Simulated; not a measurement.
# How fast states decay through RbNaCN2

Wanted: the relaxed cell of RbNaCN2, its band edges and its decay constants. It is built by putting Na for part of the Rb in the Rb2CN2 structure of space group P-1, with the volume rescaled by atomic radii. The parent structure comes from the Materials Project.

Program: an electronic-structure code. Level of theory: r2SCAN DFT, plane waves, PAW files, in the first sound run; inputs show where later runs differ. Results are calculated unless marked as measured.

The structure was built from a prototype and need not be the compound's stable phase.

## 1. Starting point

It takes space group P1 (No. 1, triclinic). The conventional cell has a = 4.024 Å, b = 4.037 Å, c = 5.650 Å, α = 77.13°, β = 76.73°, γ = 89.19°. Rb has 6 N at 2.78 to 3.17 Å and 3 C at 2.83 to 3.27 Å and 1 Na at 3.24 Å nearest. Nearest to Na lie 5 N at 2.78 to 2.95 Å and 1 C at 2.83 Å. Nearest to C lie 2 N at 1.17 Å and 3 Rb at 2.83 to 3.27 Å and 3 Na at 2.83 to 3.27 Å. N has 1 C at 1.17 Å and 1 Na at 2.78 Å and 4 Rb at 2.87 to 2.95 Å nearest. N has 1 C at 1.17 Å and 2 Rb at 2.78 to 3.17 Å and 4 Na at 2.87 to 2.95 Å nearest. It derives from Rb2CN2. Na for part of the Rb in the Rb2CN2 structure of space group P-1. Farther neighbours and most contacts between anions are not listed.

## 2. Relaxing the new crystal

The substituted atoms don't fit the parent's cell, so cell and atoms relax together. A small smearing keeps the run stable in case the gap closes on the way.

input.yaml reads:

```yaml
crystal:
  lattice:
    - [4.023577567, 0.0, 0.0]
    - [0.0570935492, 4.0363108956, 0.0]
    - [1.2969195558, 1.2400440979, 5.3577038245]
  atoms:
    - { symbol: Rb, position: [0.82530627, 0.8226198, 0.28742246] }
    - { symbol: Na, position: [0.17469373, 0.1773802, 0.71257754] }
    - { symbol: C, position: [0.5, 0.5, 0.0] }
    - { symbol: "N", position: [0.34772313, 0.34420687, 0.19415914] }
    - { symbol: "N", position: [0.65227687, 0.65579313, 0.80584086] }
kpoints:
  mp_grid: { grid: [6, 6, 4] }
scf:
  occupations: { method: gaussian, width: 0.03 }
hamiltonian:
  xc: r2scan
output:
  forces: true
  stress: true
relax:
  f_tol: 0.02
  max_steps: 60
  cell: {}
```

On the command line:

```console
> dft run input.yaml --threads 2 --pin off --max-ram 4096MiB --backend cpu --events-out ev --progress --plain --runs-dir out
```

Numbers of over 12 decimals in the logs are rounded to 6 here.

What it wrote:

```text
Engine: dft, aarch64-unknown-linux-gnu
Pseudopotentials: kind: paw
Pseudopotential: Rb, paw, valence charge 9, recommended cutoff 500 eV (meta_gga), Rb.paw
Pseudopotential: Na, paw, valence charge 9, recommended cutoff 500 eV (meta_gga), Na.paw
Pseudopotential: C, paw, valence charge 4, recommended cutoff 500 eV (meta_gga), C.paw
Pseudopotential: N, paw, valence charge 5, recommended cutoff 500 eV (meta_gga), N.paw
Functional definition: r2SCAN
  parameter k0 = 0.174
  parameter k1 = 0.065
  parameter a1 = 4.9479
  exchange = r2scan_x(k0 = k0, k1 = k1, a1 = a1)
  correlation = r2scan_c
Crystal: 5 atoms, lattice volume = 87.011 Å³
Basis set: ecut = 500 eV, 2223 PW (Γ), exchange–correlation on 120×120×180 points (64 copies of the dense FFT grid, shifted against one another)
Bands: 21, of which v1, the nominal top of the filled ones, is band 16 counted from 1 (15 counted from 0)
Symmetry: 1 space group operations
Space group: P1 (ITA 1), of the structure as read, at distance tolerance 4.4e-5 Å
k-points: 76 of 144 (time reversal used)
Non-local potential: Rb, projectors of the file, l = 0: 3, l = 1: 2, l = 2: 2
Non-local potential: Na, projectors of the file, l = 0: 3, l = 1: 2, l = 2: 1
Non-local potential: C, projectors of the file, l = 0: 2, l = 1: 2, l = 2: 1
Non-local potential: N, projectors of the file, l = 0: 2, l = 1: 2, l = 2: 1
PAW form: soft (Blöchl's): semilocal exchange-correlation on the pseudo side does not see the compensation charge
PAW frozen core: Rb, regenerated for the run's functional (the file was generated under x = pbe(κ = 0.804, μ = 0.219515), c = pbe(β = 0.066725))
PAW frozen core: Na, regenerated for the run's functional (the file was generated under x = pbe(κ = 0.804, μ = 0.219515), c = pbe(β = 0.066725))
PAW frozen core: C, regenerated for the run's functional (the file was generated under x = pbe(κ = 0.804, μ = 0.219515), c = pbe(β = 0.066725))
PAW frozen core: N, regenerated for the run's functional (the file was generated under x = pbe(κ = 0.804, μ = 0.219515), c = pbe(β = 0.066725))
PAW one-centre angular grid: Rb, 302 points (default); XC on 160 Gauss nodes
PAW one-centre angular grid: Na, 302 points (default); XC on 339 of its mesh's 2595 points in the sphere
PAW one-centre angular grid: C, 302 points (default); XC on 239 of its mesh's 2573 points in the sphere
PAW one-centre angular grid: N, 302 points (default); XC on 160 Gauss nodes
Initial density: superposition of atomic densities (neutral atoms: chi_scale 0, normalization atom), corrected by the library's trained network
Initial wavefunctions: pseudopotential atomic-orbital guess
Functional: x = r2scan, c = r2scan; τ floored in thin density (d = 2e-4 eV/Å³)
SCF iter   1: F=—  HF=-5789.785078 eV  |F-HF|=—  |Δ(HF+E_count)|=         —  Δρ=8.21e-3  dr2=4.21e-2  dr2_τ=7.15e-1  ethr=1.77e-3  ⟨swp⟩=6.8  Hψ=9024  notcnv=0
preconditioner: auto → Resta (q_TF=auto, 2.309 Å⁻¹)  ε∞=2.7  [insulator: Δε(μ)=3.290 eV  Ē_g=14.330 eV  σ=0.030 eV  W_gap=1.00  n_scr=20 (ndim 8)  ℏωp=18.7 eV  f_vac=0.058  D(μ)=0.00/eV (n_scr^D=0)  ε∞_Penn≈2.7]
SCF iter   2: F=—  HF=-5789.816536 eV  |F-HF|=—  |Δ(HF+E_count)|=   3.15e-2  Δρ=3.86e-3  dr2=6.02e-3  dr2_τ=1.29e-3  ethr=1.32e-4  ⟨swp⟩=2.5  Hψ=3613  notcnv=0  defer=76
SCF iter   3: F=—  HF=-5789.815481 eV  |F-HF|=—  |Δ(HF+E_count)|=   1.05e-3  Δρ=1.20e-3  dr2=9.62e-4  dr2_τ=1.34e-4  ethr=1.88e-5  ⟨swp⟩=3.0  Hψ=3041  notcnv=0
automatic band count: iteration 3 solves 20 bands in place of 21: the levels show a gap, and the empty bands left out lie too high to hold charge; the band table lists the bands solved (type scf.n_extra_bands for more)
SCF iter   4: F=—  HF=-5789.815419 eV  |F-HF|=—  |Δ(HF+E_count)|=   6.25e-5  Δρ=3.64e-4  dr2=1.05e-4  dr2_τ=1.90e-5  ethr=3.01e-6  ⟨swp⟩=2.0  Hψ=1972  notcnv=0
SCF iter   5: F=—  HF=-5789.815426 eV  |F-HF|=—  |Δ(HF+E_count)|=   7.40e-6  Δρ=1.40e-4  dr2=1.73e-5  dr2_τ=2.50e-6  ethr=3.29e-7  ⟨swp⟩=2.0  Hψ=2356  notcnv=0
SCF iter   6: F=—  HF=-5789.815429 eV  |F-HF|=—  |Δ(HF+E_count)|=   2.82e-6  Δρ=5.67e-5  dr2=2.77e-6  dr2_τ=4.18e-7  ethr=5.42e-8  ⟨swp⟩=2.0  Hψ=2280  notcnv=0
SCF iter   7: F=—  HF=-5789.815430 eV  |F-HF|=—  |Δ(HF+E_count)|=   7.08e-7  Δρ=1.51e-5  dr2=1.71e-7  dr2_τ=1.13e-8  ethr=8.64e-9  ⟨swp⟩=2.0  Hψ=2000  notcnv=0
SCF iter   8: F=-5789.815430 eV  HF=-5789.815430 eV  |F-HF|=4.89e-9  |Δ(HF+E_count)|=   1.22e-7  Δρ=3.38e-6  dr2=1.07e-8  dr2_τ=1.35e-9  ethr=3.13e-10  ⟨swp⟩=5.0  Hψ=6045  notcnv=0
SCF 1 converged in 8 iterations: F = -5789.815430 eV  dr2 = 1.07e-8
  greatest PAW one-centre occupation: 1.000 electrons in one spin orbital (limit 2), on the Na atom at site 1 (counted from 0), in its partial waves of l = 0
relax step   1: F+E_penalty+E_count = -5789.81542994 eV  Δ(F+E_penalty+E_count) = +0.000e0 eV  max|allowed force component| = 6.249e0 eV/Å  Δτ_max = 0.0000 Å  P = +8.996 GPa  Ω = 87.011 Å³  (8 SCF iters, dr2 threshold 1.00e-7 eV, accepted)
Crystal: 5 atoms, lattice volume = 85.355 Å³
Basis set: ecut = 500 eV, 2161 PW (Γ), exchange–correlation on 120×120×180 points (64 copies of the dense FFT grid, shifted against one another)
Initial density: handed on by an earlier stage of this run
Initial wavefunctions: those handed on with the density
iter 1 solved again at ethr=7.33e-4 eV; its pass at ethr=3.10e-3 eV (dr2=2.35e-1 eV) is discarded
SCF iter   1: F=—  HF=-5790.288007 eV  |F-HF|=—  |Δ(HF+E_count)|=         —  Δρ=1.78e-2  dr2=2.40e-1  dr2_τ=5.49e-1  ethr=7.33e-4  ⟨swp⟩=1.1  Hψ=9728  notcnv=0
automatic band count: iteration 1 solves 19 bands in place of 21: the levels show a gap, and the empty bands left out lie too high to hold charge; the band table lists the bands solved (type scf.n_extra_bands for more)
preconditioner: auto → Resta (q_TF=auto, 2.317 Å⁻¹)  ε∞=3.1  [insulator: Δε(μ)=3.103 eV  Ē_g=13.153 eV  σ=0.030 eV  W_gap=1.00  n_scr=18 (ndim 8)  ℏωp=18.9 eV  f_vac=0.055  D(μ)=0.00/eV (n_scr^D=0)  ε∞_Penn≈3.1]
SCF iter   2: F=—  HF=-5790.218632 eV  |F-HF|=—  |Δ(HF+E_count)|=   6.94e-2  Δρ=7.49e-3  dr2=2.53e-2  dr2_τ=3.70e-3  ethr=7.33e-4  ⟨swp⟩=3.7  Hψ=2907  notcnv=0
SCF iter   3: F=—  HF=-5790.216593 eV  |F-HF|=—  |Δ(HF+E_count)|=   2.04e-3  Δρ=2.89e-3  dr2=5.03e-3  dr2_τ=9.50e-4  ethr=7.89e-5  ⟨swp⟩=2.9  Hψ=2566  notcnv=0
SCF iter   4: F=—  HF=-5790.216218 eV  |F-HF|=—  |Δ(HF+E_count)|=   3.75e-4  Δρ=1.08e-3  dr2=6.13e-4  dr2_τ=7.99e-5  ethr=1.57e-5  ⟨swp⟩=2.0  Hψ=2414  notcnv=0
SCF iter   5: F=—  HF=-5790.216253 eV  |F-HF|=—  |Δ(HF+E_count)|=   3.50e-5  Δρ=2.46e-4  dr2=4.46e-5  dr2_τ=6.01e-6  ethr=1.92e-6  ⟨swp⟩=2.8  Hψ=2396  notcnv=0
[...]
relax step   8: F+E_penalty+E_count = -5790.44357306 eV  Δ(F+E_penalty+E_count) = -1.210e-2 eV  max|allowed force component| = 1.436e-1 eV/Å  Δτ_max = 0.1584 Å  P = -0.096 GPa  Ω = 98.039 Å³  energy of the carried Pulay correction = -2.617e-3 eV  (8 SCF iters, dr2 threshold 5.00e-7 eV, accepted)
relax step   9: F+E_penalty+E_count = -5790.42732841 eV  Δ(F+E_penalty+E_count) = +1.624e-2 eV  max|allowed force component| = 3.442e-1 eV/Å  Δτ_max = 0.1065 Å  P = -0.054 GPa  Ω = 98.494 Å³  energy of the carried Pulay correction = -2.719e-3 eV  (8 SCF iters, dr2 threshold 5.00e-7 eV, rejected (line search))
relax step  10: F+E_penalty+E_count = -5790.45330547 eV  Δ(F+E_penalty+E_count) = -9.732e-3 eV  max|allowed force component| = 6.978e-2 eV/Å  Δτ_max = 0.0496 Å  P = -0.036 GPa  Ω = 97.497 Å³  energy of the carried Pulay correction = -2.496e-3 eV  (11 SCF iters, accepted)
relax step  11: F+E_penalty+E_count = -5790.45552378 eV  Δ(F+E_penalty+E_count) = -2.218e-3 eV  max|allowed force component| = 3.431e-2 eV/Å  Δτ_max = 0.0574 Å  P = +0.008 GPa  Ω = 96.963 Å³  energy of the carried Pulay correction = -2.376e-3 eV  (7 SCF iters, dr2 threshold 3.04e-7 eV, accepted)
relax step  12: F+E_penalty+E_count = -5790.45497365 eV  Δ(F+E_penalty+E_count) = +5.501e-4 eV  max|allowed force component| = 1.637e-1 eV/Å  Δτ_max = 0.0328 Å  P = -0.169 GPa  Ω = 96.884 Å³  energy of the carried Pulay correction = -2.358e-3 eV  (8 SCF iters, dr2 threshold 7.36e-8 eV, rejected (line search))
relax step  13: F+E_penalty+E_count = -5790.45583101 eV  Δ(F+E_penalty+E_count) = -3.072e-4 eV  max|allowed force component| = 1.103e-2 eV/Å  Δτ_max = 0.0128 Å  P = -0.015 GPa  Ω = 97.086 Å³  energy of the carried Pulay correction = -2.404e-3 eV  (10 SCF iters, accepted)
relax step  14: F+E_penalty+E_count = -5790.45591387 eV  Δ(F+E_penalty+E_count) = -8.286e-5 eV  max|allowed force component| = 5.726e-3 eV/Å  Δτ_max = 0.0086 Å  P = -0.004 GPa  Ω = 97.052 Å³  energy of the carried Pulay correction = -2.396e-3 eV  (10 SCF iters, accepted)
relax step  15: F+E_penalty+E_count = -5790.46095496 eV  Δ(F+E_penalty+E_count) = -5.041e-3 eV  max|allowed force component| = 5.924e-3 eV/Å  Δτ_max = 0.0000 Å  P = +0.061 GPa  Ω = 97.052 Å³  stress off target by 1.30e-1 GPa  SCF on the basis re-selected at this cell (its energy is not comparable with the rows above)  (9 SCF iters)
relax step  16: F+E_penalty+E_count = -5790.46098373 eV  Δ(F+E_penalty+E_count) = -2.877e-5 eV  max|allowed force component| = 1.243e-1 eV/Å  Δτ_max = 0.0157 Å  P = -0.147 GPa  Ω = 97.371 Å³  energy of the carried Pulay correction = -7.071e-5 eV  (7 SCF iters, dr2 threshold 4.25e-8 eV, accepted)
relax step  17: F+E_penalty+E_count = -5790.46117535 eV  Δ(F+E_penalty+E_count) = -1.916e-4 eV  max|allowed force component| = 6.794e-3 eV/Å  Δτ_max = 0.0111 Å  P = -0.001 GPa  Ω = 97.524 Å³  energy of the carried Pulay correction = -1.043e-4 eV  (5 SCF iters, dr2 threshold 5.00e-7 eV, accepted)
Basis set: ecut = 500 eV, 2453 PW (Γ), exchange–correlation on 128×144×180 points (64 copies of the dense FFT grid, shifted against one another)
iter 1 solved again at ethr=1.42e-7 eV; its pass at ethr=3.10e-3 eV (dr2=4.53e-5 eV) is discarded
SCF iter   1: F=—  HF=-5790.461281 eV  |F-HF|=—  |Δ(HF+E_count)|=         —  Δρ=4.70e-5  dr2=5.28e-7  dr2_τ=1.81e-7  ethr=1.42e-7  ⟨swp⟩=4.4  Hψ=14092  notcnv=0
preconditioner: auto → Resta (q_TF=auto, 2.266 Å⁻¹)  ε∞=2.6  [insulator: Δε(μ)=2.898 eV  Ē_g=13.837 eV  σ=0.030 eV  W_gap=1.00  n_scr=20 (ndim 8)  ℏωp=17.6 eV  f_vac=0.167  D(μ)=0.00/eV (n_scr^D=0)  ε∞_Penn≈2.6]
SCF iter   2: F=—  HF=-5790.461289 eV  |F-HF|=—  |Δ(HF+E_count)|=   8.40e-6  Δρ=2.44e-5  dr2=1.96e-7  dr2_τ=2.49e-7  ethr=1.65e-9  ⟨swp⟩=2.2  Hψ=2748  notcnv=0
SCF iter   3: F=—  HF=-5790.461284 eV  |F-HF|=—  |Δ(HF+E_count)|=   4.73e-6  Δρ=9.55e-6  dr2=8.65e-8  dr2_τ=2.12e-8  ethr=6.12e-10  ⟨swp⟩=2.0  Hψ=2508  notcnv=0
SCF iter   4: F=—  HF=-5790.461284 eV  |F-HF|=—  |Δ(HF+E_count)|=   1.47e-7  Δρ=3.12e-6  dr2=3.91e-9  dr2_τ=4.43e-9  ethr=2.70e-10  ⟨swp⟩=2.0  Hψ=2394  notcnv=0
SCF iter   5: F=—  HF=-5790.461284 eV  |F-HF|=—  |Δ(HF+E_count)|=   5.67e-8  Δρ=1.58e-6  dr2=5.99e-10  dr2_τ=1.16e-9  ethr=1.22e-11  ⟨swp⟩=2.0  Hψ=2432  notcnv=0
SCF iter   6: F=-5790.461284 eV  HF=-5790.461284 eV  |F-HF|=4.61e-10  |Δ(HF+E_count)|=   2.21e-8  Δρ=2.79e-7  dr2=3.29e-11  dr2_τ=2.95e-11  ethr=1.00e-12  ⟨swp⟩=4.0  Hψ=8081  notcnv=0
SCF 18 converged in 6 iterations: F = -5790.461284 eV  dr2 = 3.29e-11
relax step  18: F+E_penalty+E_count = -5790.46128408 eV  Δ(F+E_penalty+E_count) = -1.087e-4 eV  max|allowed force component| = 6.810e-3 eV/Å  Δτ_max = 0.0000 Å  P = -0.001 GPa  Ω = 97.524 Å³  stress off target by 1.87e-2 GPa  SCF on the basis re-selected at this cell (its energy is not comparable with the rows above)  (6 SCF iters)
basis re-selected at this cell: Δ(F+E_penalty+E_count) = -1.087e-4 eV, ΔP = -0.001 GPa vs the last step (what re-selecting the basis moved, of the pressure what is left beyond the Pulay correction that the steps carried, after the strain that the cell walked since its last selection, with what the two solves' SCF thresholds leave and, on support functions, any second-order correction that the steps lacked; it is no measure of the basis error at this ecutwfc). The dense FFT grid was sized anew with the basis: this SCF ran on 32×36×45 points, the steps before it on 32×32×45, so part of this shift can come from that change (see relax.cell in the input reference). [rest of the remark cut]
SCF converged after 6 iterations
Free energy (F): -5790.461284 eV
Harris-Foulkes:  -5790.461284 eV  (|F-HF|=4.61e-10)
Internal energy: -5790.461284 eV  (E = F + TS)
E sigma→0 (E₀):  -5790.461284 eV
Fermi energy:    4.434254 eV
--- Per-component energies (eV) ---
  E_band       = -372.529012
  E_kinetic    = 665.560027
  E_local      = -2714.644323  (includes V_loc(G=0)·N_el)
  E_nonlocal   = 407.244271
  E_hartree    = 909.489356
  E_xc         = -327.455234
  E_vxc        = -441.526868  (∫ρ·V_xc dr)
  E_paw        = -3261.006464  (= ΣΔE_a)
  E_vpaw       = -136.074472  (= ΣTr[D̂ρ^β])
  E_aug_tail   = 0.000041  (compensation charges beyond the density's cutoff)
  E_vtau       = 27.933669  (kinetic-family band-sum trace: ∫τ·v_τ [+ j·A + Jᵃ·Aᵃ] dr)
  E_ewald      = -1469.391861
  E_core_change = -0.257098  (= ΣΔE_core)
  E_smearing   = -0.000000  (= −TS)
  E_closure    = -0.000000  (closes the sum)
  Σ components = -5790.461284   (vs F -5790.461284, Δ=0.00e0)
--- Forces (eV/Å), atoms counted from 1 ---
  atom   1  Rb    -0.00149732    -0.00280710     0.00349847
  atom   2  Na     0.00053630     0.00079836    -0.00310490
  atom   3  C      0.00235203     0.00317936    -0.00680438
  atom   4  N     -0.00339709    -0.00276713     0.00443146
  atom   5  N      0.00201801     0.00159396     0.00200831
  max |Σ_I F_I| component: 2.90e-5 eV/Å
--- Stress (GPa, compression-positive) ---
        0.003771      -0.004599      -0.005032
       -0.004599      -0.017646       0.003008
       -0.005032       0.003008       0.009571
  P = ⅓ Tr σ = -0.0014 GPa (-0.014 kbar)
--- Relaxed structure (16 steps of the walk, 14 accepted, 2 SCFs on fresh bases) ---
  F+E_penalty+E_count = -5790.46128408 eV   max|allowed force component| = 6.810e-3 eV/Å   (the final SCF, on the basis selected at the relaxed cell)
  cell:  # Å, volume = 97.5238 Å³
    - [4.213812, 0.027832, 0.00838274]
    - [0.087713, 4.388795, -0.247111]
    - [1.377978, 1.029017, 5.219358]
  atoms:
    - { symbol: Rb, position: [0.835294, 0.848874, 0.264330] }
    - { symbol: Na, position: [0.194210, 0.357412, 0.667048] }
    - { symbol: C, position: [0.490033, 0.430037, 0.023108] }
    - { symbol: N, position: [0.327048, 0.338777, 0.239576] }
    - { symbol: N, position: [0.653415, 0.524900, 0.805939] }
```

The job ended after 4.1 min (2 threads of Arm Neoverse V2, shared host; peak memory 0.6 GiB; 8 min of CPU time).

The steps of the relaxation:

| step | energy less that of the first step (eV) | largest force component (eV/Å) | pressure (GPa) | volume (Å³) |
| --- | --- | --- | --- | --- |
| 1 | 0.0000 | 6.2487 | 9.00 | 87.01 |
| 2 | -0.4008 | 0.6785 | 1.87 | 85.35 |
| 3 | -0.4384 | 0.3508 | -0.35 | 87.58 |
| 4 | -0.4739 | 0.8218 | -0.67 | 88.27 |
| 5 | -0.5145 | 0.3918 | -0.34 | 89.58 |
| 6 | -0.5580 | 0.1921 | 0.54 | 91.44 |
| 7 | -0.6160 | 0.2742 | 0.51 | 95.35 |
| 8 | -0.6281 | 0.1436 | -0.10 | 98.04 |
| 9 | -0.6119 | 0.3442 | -0.05 | 98.49 |
| 10 | -0.6379 | 0.0698 | -0.04 | 97.50 |
| 11 | -0.6401 | 0.0343 | 0.01 | 96.96 |
| 12 | -0.6395 | 0.1637 | -0.17 | 96.88 |
| 13 | -0.6404 | 0.0110 | -0.02 | 97.09 |
| 14 | -0.6405 | 0.0057 | 0.00 | 97.05 |
| 15* | -0.6455 | 0.0059 | 0.06 | 97.05 |
| 16 | -0.6456 | 0.1243 | -0.15 | 97.37 |
| 17 | -0.6457 | 0.0068 | 0.00 | 97.52 |
| 18* | -0.6459 | 0.0068 | 0.00 | 97.52 |

Relaxation steps marked * repeat the geometry before them on a plane-wave basis chosen anew for their cell, so energy and pressure can jump there. Relaxation steps 9, 12 were tried and not accepted.

| cell as run | before | after | change |
| --- | --- | --- | --- |
| a (Å) | 4.024 | 4.214 | +4.7 % |
| b (Å) | 4.037 | 4.397 | +8.9 % |
| c (Å) | 5.650 | 5.495 | -2.7 % |
| α (°) | 77.13 | 82.04 | +6.4 % |
| β (°) | 76.73 | 75.29 | -1.9 % |
| γ (°) | 89.19 | 88.49 | -0.8 % |
| volume (Å³/atom) | 17.40 | 19.50 | +12.1 % |

The atoms that moved most (Å, as changes of fractional coordinates times the final cell):

| atom | dx | dy | dz | length |
| --- | --- | --- | --- | --- |
| Na2 | 0.035 | 0.744 | -0.282 | 0.796 |
| N5 | -0.007 | -0.574 | 0.033 | 0.575 |
| C3 | -0.016 | -0.284 | 0.138 | 0.316 |
| N4 | -0.025 | 0.022 | 0.238 | 0.241 |
| Rb1 | 0.013 | 0.092 | -0.127 | 0.157 |

Final coordinates:

```xyz
5
Lattice="4.2138 0.0278 0.0084 0.0877 4.3888 -0.2471 1.3780 1.0290 5.2194" Properties=species:S:1:pos:R:3 pbc="T T T"
Rb    3.9585    4.0208    1.1769
Na    1.7689    2.2604    3.3949
C     2.1345    1.9248    0.0185
N     1.7380    1.7425    1.1695
N     3.9100    3.1512    4.0823
```

This step gave:

* free energy: -5790.4613 eV
* Fermi energy: 4.434 eV
* pressure: -0.001435 GPa

The largest force component on a free atom ends at 0.0068 eV/Å.

(Part 1 of 3 ends here.)

[Logs are printed without paths, hosts, clocks, repeated set-up lines and the standing remarks that a program may print on its own settings, such as how far it seeks lower states.]

[Hosts, paths, dates, database ids (printed as entryN), source tags and the programs' standing remarks are cut or masked in the printed files.]
